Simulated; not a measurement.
# SbAs (model cell, started as wurtzite): phonon inputs changed

Wanted: the effect of changed and faulty phonon settings on SbAs (model cell, started as wurtzite).

Calculated with an electronic-structure code; DFT PBEsol, scalar-relativistic, plane waves, PAW.

The structure was built from a prototype and need not be the compound's stable phase.

## Step 1: Starting point

Symmetry: P6_3mc, No. 186, hexagonal system. The conventional cell has a = 4.864 Å, b = 4.864 Å, c = 6.010 Å, α = 90.00°, β = 90.00°, γ = 120.00°. Nearest to Sb lie 4 As at 2.68 to 2.83 Å. Nearest to As lie 4 Sb at 2.68 to 2.83 Å. Farther neighbours are not listed.

## Step 2: Zone-centre response

The cell comes from relaxations at this level that are not shown. The zone centre comes first: it holds the modes that light can see, as far as symmetry allows. No field response is asked, since the mesh shows no gap.

Input file input.yaml:

```yaml
crystal:
  lattice:
    - [4.863994785, -3.2096e-06, 0.0]
    - [-2.4319946129, 4.2123446524, 0.0]
    - [0.0, 0.0, 6.0103731548]
  atoms:
    - { symbol: Sb, position: [0.3333333333, 0.6666666667, -0.0351829437] }
    - { symbol: Sb, position: [0.6666666667, 0.3333333333, 0.4648170563] }
    - { symbol: As, position: [0.3333333333, 0.6666666667, 0.4101829437] }
    - { symbol: As, position: [0.6666666667, 0.3333333333, 0.9101829437] }
kpoints:
  mp_grid: { grid: [12, 12, 6] }
hamiltonian:
  xc: pbesol
scf:
  occupations: { method: methfessel_paxton, width: 0.2 }
output:
  eigenvalues: true
phonons:
  method: dfpt
```

On the command line:

```sh
$ dft run input.yaml --threads 4 --pin off --max-ram 7168MiB --backend cpu --events-out ev --progress --plain --runs-dir out
```

Numbers of over 12 decimals in the logs are rounded to 6 here.

The log of the run:

```text
Engine: dft, aarch64-unknown-linux-gnu
Pseudopotentials: kind: paw
Pseudopotential: Sb, paw, valence charge 15, recommended cutoff 420 eV (normal), Sb.paw
Pseudopotential: As, paw, valence charge 15, recommended cutoff 420 eV (normal), As.paw
Functional definition: PBEsol
  exchange = pbesol_x
  correlation = pbesol_c
Crystal: 4 atoms, lattice volume = 123.145 Å³
Basis set: ecut = 420 eV, 2415 PW (Γ), exchange–correlation on 72×72×96 points (8 copies of the dense FFT grid, shifted against one another)
Bands: 36, of which v1, the nominal top of the filled ones, is band 30 counted from 1 (29 counted from 0)
Symmetry: 12 space group operations
k-points: 242 of 864 (irreducible under 2 space group operations, time reversal used)
Non-local potential: Sb, projectors of the file, l = 0: 2, l = 1: 2, l = 2: 2, l = 3: 2
Non-local potential: As, projectors of the file, l = 0: 2, l = 1: 2, l = 2: 3, l = 3: 1
PAW form: soft (Blöchl's): semilocal exchange-correlation on the pseudo side does not see the compensation charge
PAW frozen core: Sb, regenerated for the run's functional, and the local potential with it (the file was generated under x = pbe(κ = 0.804, μ = 0.219515), c = pbe(β = 0.066725))
PAW frozen core: As, regenerated for the run's functional, and the local potential with it (the file was generated under x = pbe(κ = 0.804, μ = 0.219515), c = pbe(β = 0.066725))
PAW one-centre angular grid: Sb, 590 points (default); XC on 64 Gauss nodes
PAW one-centre angular grid: As, 590 points (default); XC on 64 Gauss nodes
Initial density: superposition of atomic densities (neutral atoms: chi_scale 0, normalization atom), corrected by the library's trained network
Initial wavefunctions: pseudopotential atomic-orbital guess
Functional: x = pbesol(κ = 0.804, μ = 0.123457), c = pbesol(β = 0.046)
SCF iter   1: F=—  HF=-22441.445507 eV  |F-HF|=—  |Δ(HF+E_count)|=         —  Δρ=2.73e-3  dr2=9.37e-3  ethr=1.77e-3  ⟨swp⟩=6.2  Hψ=33809  notcnv=0
preconditioner: auto → LDOS  [metal: Δε(μ)=0.035 eV  Ē_g=8.229 eV  σ=0.200 eV  W_gap=0.15  n_scr=22 (ndim 8)  ℏωp=15.0 eV  f_vac=0.119  D(μ)=1.53/eV (n_scr^D=8)  β→1.0]
SCF iter   2: F=—  HF=-22441.443718 eV  |F-HF|=—  |Δ(HF+E_count)|=   1.79e-3  S|Δr|=    0.00e0  Δρ=8.42e-4  dr2=1.52e-3  ethr=1.56e-5  ⟨swp⟩=2.0  Hψ=17978  notcnv=0
SCF iter   3: F=—  HF=-22441.443093 eV  |F-HF|=—  |Δ(HF+E_count)|=   6.25e-4  S|Δr|=    0.00e0  Δρ=2.10e-4  dr2=5.95e-5  ethr=2.53e-6  ⟨swp⟩=2.0  Hψ=15833  notcnv=0
SCF iter   4: F=—  HF=-22441.443055 eV  |F-HF|=—  |Δ(HF+E_count)|=   3.78e-5  S|Δr|=    0.00e0  Δρ=4.98e-5  dr2=3.41e-6  ethr=9.92e-8  ⟨swp⟩=2.0  Hψ=15937  notcnv=0
SCF iter   5: F=—  HF=-22441.443056 eV  |F-HF|=—  |Δ(HF+E_count)|=   5.14e-7  S|Δr|=    0.00e0  Δρ=1.63e-5  dr2=4.84e-7  ethr=5.68e-9  ⟨swp⟩=2.0  Hψ=15892  notcnv=0
SCF iter   6: F=—  HF=-22441.443056 eV  |F-HF|=—  |Δ(HF+E_count)|=   8.13e-8  S|Δr|=    0.00e0  Δρ=5.48e-6  dr2=4.88e-8  ethr=8.06e-10  ⟨swp⟩=2.0  Hψ=15892  notcnv=0
SCF iter   7: F=—  HF=-22441.443056 eV  |F-HF|=—  |Δ(HF+E_count)|=   5.04e-9  S|Δr|=    0.00e0  Δρ=1.07e-6  dr2=1.66e-9  ethr=8.13e-11  ⟨swp⟩=2.0  Hψ=13412  notcnv=0
SCF iter   8: F=—  HF=-22441.443056 eV  |F-HF|=—  |Δ(HF+E_count)|=   1.44e-9  S|Δr|=    0.00e0  Δρ=2.96e-7  dr2=1.33e-10  ethr=2.76e-12  ⟨swp⟩=2.0  Hψ=13551  notcnv=0
SCF iter   9: F=—  HF=-22441.443056 eV  |F-HF|=—  |Δ(HF+E_count)|=  2.18e-11  S|Δr|=    0.00e0  Δρ=9.97e-8  dr2=1.23e-11  ethr=1.00e-12  ⟨swp⟩=2.0  Hψ=12574  notcnv=0
SCF iter  10: F=-22441.443056 eV  HF=-22441.443056 eV  |F-HF|=0.00e0  |Δ(HF+E_count)|=  2.18e-11  S|Δr|=    0.00e0  Δρ=2.32e-8  dr2=6.65e-13  ethr=1.00e-12  ⟨swp⟩=8.4  Hψ=38484  notcnv=0
SCF 1 converged in 10 iterations: F = -22441.443056 eV  dr2 = 6.65e-13
  greatest PAW one-centre occupation: 0.999 electrons in one spin orbital (limit 2), on the As atom at site 3 (counted from 0), in its partial waves of l = 2
DFPT response loops at Γ: preconditioner auto → Kerker (q_TF=auto, 2.420 Å⁻¹) (partly filled bands, converged f_vac=0.123); β = 1.00, the filter's whole step (`scf.mixing.beta` (0.50) is not read by the response loops under this deck's `scf.mixing.preconditioner`; to damp them name `kerker` or `kerker_dos`, under which they read `scf.mixing.beta`, and type it under 1.00, their step now; both keys bind the ground state too); Broyden in place of MSR1
SCF converged after 10 iterations
Stability not checked: this state was not tested for a lower state beside it, because cold or Methfessel-Paxton smearing, or corrected tetrahedra, fill the levels in a way that the test cannot read (fill_not_monotonic; see scf.lower_state_search)
Free energy (F): -22441.443056 eV
Harris-Foulkes:  -22441.443056 eV  (|F-HF|=0.00e0)
Internal energy: -22441.443303 eV  (E = F + TS)
E sigma→0 (E₀):  -22441.443118 eV
Entropy (-TS):   0.000247 eV (0.062 meV/atom)
Fermi energy:    8.013039 eV
Step filling:    the computed levels leave a gap of 0.0217 eV = 0.1 smearing widths at the electron count; against every level under it full and every level over it empty, smearing changes F+E_penalty+E_count by +0.384 meV and its σ→0 estimate by +0.322 meV
--- Per-component energies (eV) ---
  E_band       = -946.488707
  E_kinetic    = 618.881735
  E_local      = -7690.824708  (includes V_loc(G=0)·N_el)
  E_nonlocal   = -610.008729
  E_hartree    = 3803.308772
  E_xc         = -431.480204
  E_vxc        = -350.316622  (∫ρ·V_xc dr)
  E_paw        = -12582.234227  (= ΣΔE_a)
  E_vpaw       = -520.837934  (= ΣTr[D̂ρ^β])
  E_aug_tail   = 0.000012  (compensation charges beyond the density's cutoff)
  E_ewald      = -5551.682524
  E_core_change = 2.596571  (= ΣΔE_core)
  E_smearing   = 0.000247  (= −TS)
  E_closure    = 0.000000  (closes the sum)
  Σ components = -22441.443056   (vs F -22441.443056, Δ=0.00e0)
--- Band table (eV; the first three rows and the last of 242) ---
  k-point 0: bands = [... 26 lower, 3.9474, 5.8181, 5.9249, 5.9249, 7.8056, 7.8056, 10.2084, 10.2084, ... 2 higher]
  k-point 1: bands = [... 26 lower, 4.0421, 5.7210, 5.7210, 6.3620, 7.9343, 7.9343, 9.9474, 9.9474, ... 2 higher]
  k-point 2: bands = [... 26 lower, 4.3174, 5.2548, 5.2548, 7.0023, 8.2746, 8.2746, 9.0123, 9.3757, ... 2 higher]
  k-point 241: bands = [... 26 lower, 5.8421, 5.8421, 7.4669, 7.4669, 8.3622, 8.3622, 9.3813, 9.3813, ... 2 higher]
--- Phonons (Γ-DFPT): 4 representative perturbations + reference, on 242 of 864 k-points (Σ response iterations 12) ---
  k mesh reduced under 2 symmetry operations, with k and −k counted as one. Each operation leaves every solved perturbation unchanged. A smaller set is not used because it would not reduce the number of displacements times k-points to solve
  ASR residual: 1.884e-5 → 0.000e0 eV/Å²; symmetrization residual: 2.185e-4 eV/Å²
  ASR residual per site (eV/Å²): 8.83e-6 8.83e-6 1.88e-5 1.88e-5
  Γ frequencies (cm⁻¹): 0.00 0.00 0.00 22.55 22.55 73.61 73.61 96.09 151.65 151.65 166.06 195.16
  non-analytic LO–TO correction: not included (Born effective charges unavailable; polar crystals: no LO–TO splitting at Γ)
```

The job ended after 2.9 min (4 threads of Arm Neoverse V1, shared host; peak memory 3.4 GiB; 11 min of CPU time).

In the SCF lines HF is the Harris–Foulkes energy and dr2 the Hartree energy of the density residual, in eV; the loop may stop once dr2 is under the threshold and the program's other checks hold. Hψ counts applications of the Hamiltonian.

This step gave:

* volume per atom: 30.79 Å³
* gap on the k-mesh: 0 eV
* sum-rule residual before enforcement: 1.88e-5 eV/Å²
* point group: 6mm
* highest optical mode at the zone centre (no LO-TO term): 195.2 cm⁻¹
* lowest optical zone-centre mode: 22.55 cm⁻¹

Patterns of degenerate modes are one choice out of their space. Modes at Γ, with each element's share of the kinetic energy:

| mode | frequency (cm⁻¹) | symmetry | Sb % | As % |
| --- | --- | --- | --- | --- |
| 1 | 0.0 | acoustic | 62 | 38 |
| 2 | 0.0 | acoustic | 62 | 38 |
| 3 | 0.0 | acoustic | 62 | 38 |
| 4 | 22.6 | E2 | 79 | 21 |
| 5 | 22.6 | E2 | 79 | 21 |
| 6 | 73.6 | E2 | 21 | 79 |
| 7 | 73.6 | E2 | 21 | 79 |
| 8 | 96.1 | B1 | 71 | 29 |
| 9 | 151.7 | E1 | 38 | 62 |
| 10 | 151.7 | E1 | 38 | 62 |
| 11 | 166.1 | A1 | 38 | 62 |
| 12 | 195.2 | B1 | 29 | 71 |

Displacements in mode 4 (22.6 cm⁻¹), the largest set to 1:
```
Sb1  1.00 -0.60  0.00
Sb2 -1.00  0.60  0.00
As3 -0.66  0.39  0.00
As4  0.66 -0.39  0.00
```

Displacements in mode 12 (195.2 cm⁻¹), the largest set to 1:
```
Sb1  0.00  0.00  0.50
Sb2  0.00  0.00 -0.50
As3  0.00  0.00 -1.00
As4  0.00  0.00  1.00
```

Before it was imposed, the acoustic sum rule was missed by 1.9e-5 eV/Å². Small misses are needed for a sound result but don't prove that mesh and cutoff are converged. The lowest optical mode is real, 22.6 cm⁻¹.

## Step 3: The dispersion

Stability and thermal properties need the whole zone. Linear response on a 2×2×2 q mesh gives force constants as far as a supercell of that size would.

Changes to input.yaml since step 2:

```diff
@@ -20 +20,9 @@
   method: dfpt
+  qmesh: [2, 2, 2]
+  temperatures: { t_max: 1000, t_step: 50 }
+  qpath:
+    path:
+      - [[0.0, 0.0, 0.0], [0.5, 0.0, 0.0], [0.33333333, 0.33333333, 0.0], [0.0, 0.0, 0.0], [0.0, 0.0, 0.5], [0.5, 0.0, 0.5], [0.33333333, 0.33333333, 0.5], [0.0, 0.0, 0.5]]
+      - [[0.5, 0.0, 0.5], [0.5, 0.0, 0.0]]
+      - [[0.33333333, 0.33333333, 0.5], [0.33333333, 0.33333333, 0.0]]
+    npoints: 10
```

The log of the run:

```text
Warning: phonons: the dynamical matrix that this run interpolates holds no multipole term above the dipole-dipole one, and a site of this crystal is no centre of inversion, so its interpolated transverse optical and acoustic branches and sound speeds can stay off near Gamma, and the density of states and the thermodynamics with them. What a run solves at a wave vector of phonons.qpoints, Gamma apart, where the deck admits one, is free of this, and under fd what a larger phonons.supercell samples
[...]
Crystal: 4 atoms, lattice volume = 123.145 Å³
Basis set: ecut = 420 eV, 2415 PW (Γ), exchange–correlation on 72×72×96 points (8 copies of the dense FFT grid, shifted against one another)
Bands: 36, of which v1, the nominal top of the filled ones, is band 30 counted from 1 (29 counted from 0)
Symmetry: 12 space group operations
k-points: 76 of 864 (time reversal used)
[...]
SCF iter   1: F=—  HF=-22441.445529 eV  |F-HF|=—  |Δ(HF+E_count)|=         —  Δρ=2.73e-3  dr2=9.37e-3  ethr=1.77e-3  ⟨swp⟩=6.2  Hψ=10616  notcnv=0
[...]
SCF iter  10: F=-22441.443056 eV  HF=-22441.443056 eV  |F-HF|=7.28e-12  |Δ(HF+E_count)|=  7.28e-12  S|Δr|=    0.00e0  Δρ=2.32e-8  dr2=6.66e-13  ethr=1.00e-12  ⟨swp⟩=8.0  Hψ=11962  notcnv=0
SCF 1 converged in 10 iterations: F = -22441.443056 eV  dr2 = 6.66e-13
[...]
iter 1 solved again at ethr=2.30e-7 eV; its pass at ethr=3.10e-3 eV (dr2=1.38e-4 eV) is discarded
SCF iter   1: F=—  HF=-22441.443056 eV  |F-HF|=—  |Δ(HF+E_count)|=         —  Δρ=1.51e-6  dr2=2.53e-9  ethr=2.30e-7  ⟨swp⟩=3.0  Hψ=17114  notcnv=0
eigensolver tolerance schedule: the retry pair's looser diagonalisation over-reported the residual by 54391.07 of it (diagonalisation noise at an unbounded share of the residual, at the tolerance the schedule requests for it); recorded, not acted on — ethr = c·dr2/N_el stays at c = 1.0e-1
[...]
SCF iter   2: F=—  HF=-22441.443056 eV  |F-HF|=—  |Δ(HF+E_count)|=   3.90e-9  S|Δr|=    0.00e0  Δρ=1.87e-6  dr2=4.54e-9  ethr=4.22e-12  ⟨swp⟩=3.7  Hψ=7347  notcnv=0
[...]
SCF iter   7: F=-22441.443056 eV  HF=-22441.443056 eV  |F-HF|=3.64e-12  |Δ(HF+E_count)|=    0.00e0  S|Δr|=    0.00e0  Δρ=8.14e-8  dr2=7.30e-12  ethr=1.00e-12  ⟨swp⟩=1.7  Hψ=5884  notcnv=0
SCF 2 converged in 7 iterations: F = -22441.443056 eV  dr2 = 7.30e-12
[...]
phonons: the bands overlap, so this run is a metal and interpolates without the dipole-dipole term. If the crystal is really an insulator or semiconductor, its LO-TO splitting is missing
NSCF: frozen V_eff on 76 k-points
[...]
DFPT response loops at q = (0, 0, 0) (fractional): preconditioner auto → Kerker (q_TF=auto, 2.420 Å⁻¹) (partly filled bands, converged f_vac=0.123); β = 1.00, the filter's whole step (`scf.mixing.beta` (0.50) is not read by the response loops under this deck's `scf.mixing.preconditioner`; to damp them name `kerker` or `kerker_dos`, under which they read `scf.mixing.beta`, and type it under 1.00, their step now; both keys bind the ground state too); Broyden in place of MSR1
[...]
SCF converged after 10 iterations
[...]
Free energy (F): -22441.443056 eV
[...]
Internal energy: -22441.443303 eV  (E = F + TS)
E sigma→0 (E₀):  -22441.443118 eV
Entropy (-TS):   0.000247 eV (0.062 meV/atom)
Fermi energy:    8.013039 eV
[...]
--- Band table (eV; the first three rows and the last of 76) ---
  k-point 0: bands = [... 26 lower, 3.9474, 5.8181, 5.9249, 5.9249, 7.8056, 7.8056, 10.2084, 10.2084, ... 2 higher]
  k-point 1: bands = [... 26 lower, 4.0421, 5.7210, 5.7210, 6.3620, 7.9343, 7.9343, 9.9474, 9.9474, ... 2 higher]
  k-point 2: bands = [... 26 lower, 4.3174, 5.2548, 5.2548, 7.0023, 8.2746, 8.2746, 9.0123, 9.3757, ... 2 higher]
  k-point 75: bands = [... 26 lower, 6.0493, 6.0493, 7.8530, 7.8530, 8.5544, 8.5544, 9.1796, 9.1796, ... 2 higher]
--- Phonons (Γ-DFPT): 4 representative perturbations + reference (Σ response iterations 13) ---
  ASR residual: 2.202e-5 → 0.000e0 eV/Å²; symmetrization residual: 1.797e-5 eV/Å²
  ASR residual per site (eV/Å²): 2.20e-5 2.20e-5 1.75e-5 1.75e-5
[...]
--- Phonons (arbitrary-q DFPT): 4 irreducible q on the 2×2×2 mesh ---
  q = [0.0000, 0.0000, 0.0000] (star 1, of the zone-centre solve; hermiticity 5.56e-6, symmetrization 1.34e-6): -0.00 -0.00 0.00 22.55 22.55 73.61 73.61 96.09 151.65 151.65 166.06 195.16
  q = [0.0000, 0.0000, -0.5000] (star 1, 4 solved perturbations in 1072 linear systems a pass and spin channel, the states on 436 of 864 k-point pairs; hermiticity 1.15e-5, symmetrization 9.70e-6): 27.81 27.81 27.81 27.81 82.71 82.71 127.67 127.67 127.67 127.67 186.61 186.61
[...]
sum rule: each row above includes the acoustic sum rule's correction from the zone centre's row sums; it moved no ω² by more than (0.25 cm⁻¹)²
  mesh force constants: q→R imaginary residual 2.72e-18; ASR residual 2.202e-5 → 0.000e0 eV/Å²; symmetrization residual 1.776e-15 eV/Å²
  interpolated dispersion: 93 rows × 12 modes
  density of states and harmonic sums: on the 16×16×10 q-mesh, interpolated from the force constants of a 2×2×2 supercell (no non-analytic term)
  largest difference from the sums on the solved wave vectors: F 7.85e-2 eV, S 1.24e-4 and C_V 4.53e-5 eV/K
  zero-point energy: 0.074848 eV/cell   skipped modes (ω ≤ 0): 48, of them read as no rigid motion or as one in doubt: 45 (2.238e-1 modes/cell left out, lowest -23.70 cm⁻¹)   left out of the sums: 1.87e-2 of the cell's modes: C_V's classical limit lies that fraction below 3 k_B per atom; for a crystal, a wire or a layer, F and S can be off by more, and a phonons.interpolated_qmesh denser along its periods is the remedy for the sampling
```

Run time: 18 min. Hardware: 4 threads; peak memory 4.3 GiB.

This step gave:

```
sum-rule residual before enforcement                    : 2.20e-5 eV/Å²
lowest frequency on the path                            : -23.70 cm⁻¹
highest frequency on the path or at a solved wavevector : 195.2 cm⁻¹
lowest mode on the q mesh (acoustic modes at Γ apart)   : -23.7 cm⁻¹
```

Frequencies (cm⁻¹) solved at each irreducible wavevector; negative means imaginary. Frequencies by wavevector, by row:

| q in reciprocal lattice units | star | mode 1 | mode 2 | mode 3 | mode 4 | mode 10 | mode 11 | mode 12 |
| --- | --- | --- | --- | --- | --- | --- | --- | --- |
| 0 0 0 | 1 | 0 | 0 | 0 | 22.6 | 151.7 | 166.1 | 195.2 |
| 0 0 -0.5 | 1 | 27.8 | 27.8 | 27.8 | 27.8 | 127.7 | 186.6 | 186.6 |
| 0 -0.5 0 | 3 | -23.7 | 35.4 | 52.7 | 76.7 | 133.7 | 175.5 | 182.6 |
| 0 -0.5 -0.5 | 3 | 12.7 | 12.7 | 70.4 | 70.4 | 136.7 | 193 | 193 |

Symmetry leaves 4 wavevectors to solve. The lowest mode among them, the acoustic zeros apart, lies at q = (0, -0.5, 0) and is imaginary, 23.7i cm⁻¹, so the energy falls along it.

## Step 4: Test: a smaller cell

The change under test: a smaller cell. A smaller cell should stiffen most modes. Against the base run the input also has a cap on SCF iterations.

Changes to input.yaml since step 3:

```diff
@@ -2,5 +2,5 @@
   lattice:
-    - [4.863994785, -3.2096e-06, 0.0]
-    - [-2.4319946129, 4.2123446524, 0.0]
-    - [0.0, 0.0, 6.0103731548]
+    - [4.6207950457, -3.0491e-06, 0.0]
+    - [-2.3103948823, 4.0017274198, 0.0]
+    - [0.0, 0.0, 5.709854497]
   atoms:
@@ -16,2 +16,3 @@
   occupations: { method: methfessel_paxton, width: 0.2 }
+  max_iter: 80
 output:
```

The log of the run:

```text
[...]
Crystal: 4 atoms, lattice volume = 105.582 Å³
Basis set: ecut = 420 eV, 2077 PW (Γ), exchange–correlation on 64×64×80 points (8 copies of the dense FFT grid, shifted against one another)
Bands: 36, of which v1, the nominal top of the filled ones, is band 30 counted from 1 (29 counted from 0)
Symmetry: 12 space group operations
k-points: 76 of 864 (time reversal used)
[...]
SCF iter   1: F=—  HF=-22440.955489 eV  |F-HF|=—  |Δ(HF+E_count)|=         —  Δρ=2.60e-3  dr2=6.51e-3  ethr=1.77e-3  ⟨swp⟩=6.1  Hψ=10675  notcnv=0
[...]
SCF iter   9: F=-22440.952257 eV  HF=-22440.952257 eV  |F-HF|=0.00e0  |Δ(HF+E_count)|=  1.46e-11  S|Δr|=    0.00e0  Δρ=4.23e-8  dr2=1.29e-12  ethr=1.00e-12  ⟨swp⟩=8.1  Hψ=12300  notcnv=0
SCF 1 converged in 9 iterations: F = -22440.952257 eV  dr2 = 1.29e-12
[...]
SCF iter   8: F=-22440.952257 eV  HF=-22440.952257 eV  |F-HF|=1.46e-11  |Δ(HF+E_count)|=    0.00e0  S|Δr|=    0.00e0  Δρ=6.25e-8  dr2=4.41e-12  ethr=1.00e-12  ⟨swp⟩=2.7  Hψ=5485  notcnv=0
SCF 2 converged in 8 iterations: F = -22440.952257 eV  dr2 = 4.41e-12
[...]
SCF converged after 9 iterations
[...]
Free energy (F): -22440.952257 eV
[...]
Internal energy: -22440.953345 eV  (E = F + TS)
E sigma→0 (E₀):  -22440.952529 eV
Entropy (-TS):   0.001088 eV (0.272 meV/atom)
Fermi energy:    10.158169 eV
[...]
--- Band table (eV; the first three rows and the last of 76) ---
  k-point 0: bands = [... 26 lower, 5.5744, 7.6467, 7.7646, 7.7646, 9.6620, 9.6620, 12.5367, 12.5367, ... 2 higher]
  k-point 1: bands = [... 26 lower, 5.5096, 7.5139, 7.5139, 8.5074, 9.8051, 9.8051, 12.1937, 12.1937, ... 2 higher]
  k-point 2: bands = [... 26 lower, 5.9169, 6.9491, 6.9491, 9.2604, 10.1885, 10.1885, 11.4393, 11.4817, ... 2 higher]
  k-point 75: bands = [... 26 lower, 7.9444, 7.9444, 10.2892, 10.2892, 10.7098, 10.7098, 11.7100, 11.7100, ... 2 higher]
[...]
ASR residual: 2.515e-5 → 0.000e0 eV/Å²; symmetrization residual: 3.676e-5 eV/Å²
  ASR residual per site (eV/Å²): 2.52e-5 2.52e-5 1.80e-5 1.80e-5
[...]
--- Phonons (arbitrary-q DFPT): 4 irreducible q on the 2×2×2 mesh ---
[...]
interpolated dispersion: 93 rows × 12 modes
[...]
```

Elapsed: 13 min, on 4 threads; peak memory 3.9 GiB; 50 min of CPU time.

The run finished. A setting was moved off its sound value on purpose, so it serves as a test and not as the result.

The fault put into the input: a cell 5 % too short on each side.

(Continued in part 2 of 2.)

[Logs are printed without paths, hosts, clocks, repeated set-up lines and the standing remarks that a program may print on its own settings, such as how far it seeks lower states.]

[Hosts, paths, dates, database ids (printed as entryN), source tags and the programs' standing remarks are cut or masked in the printed files.]
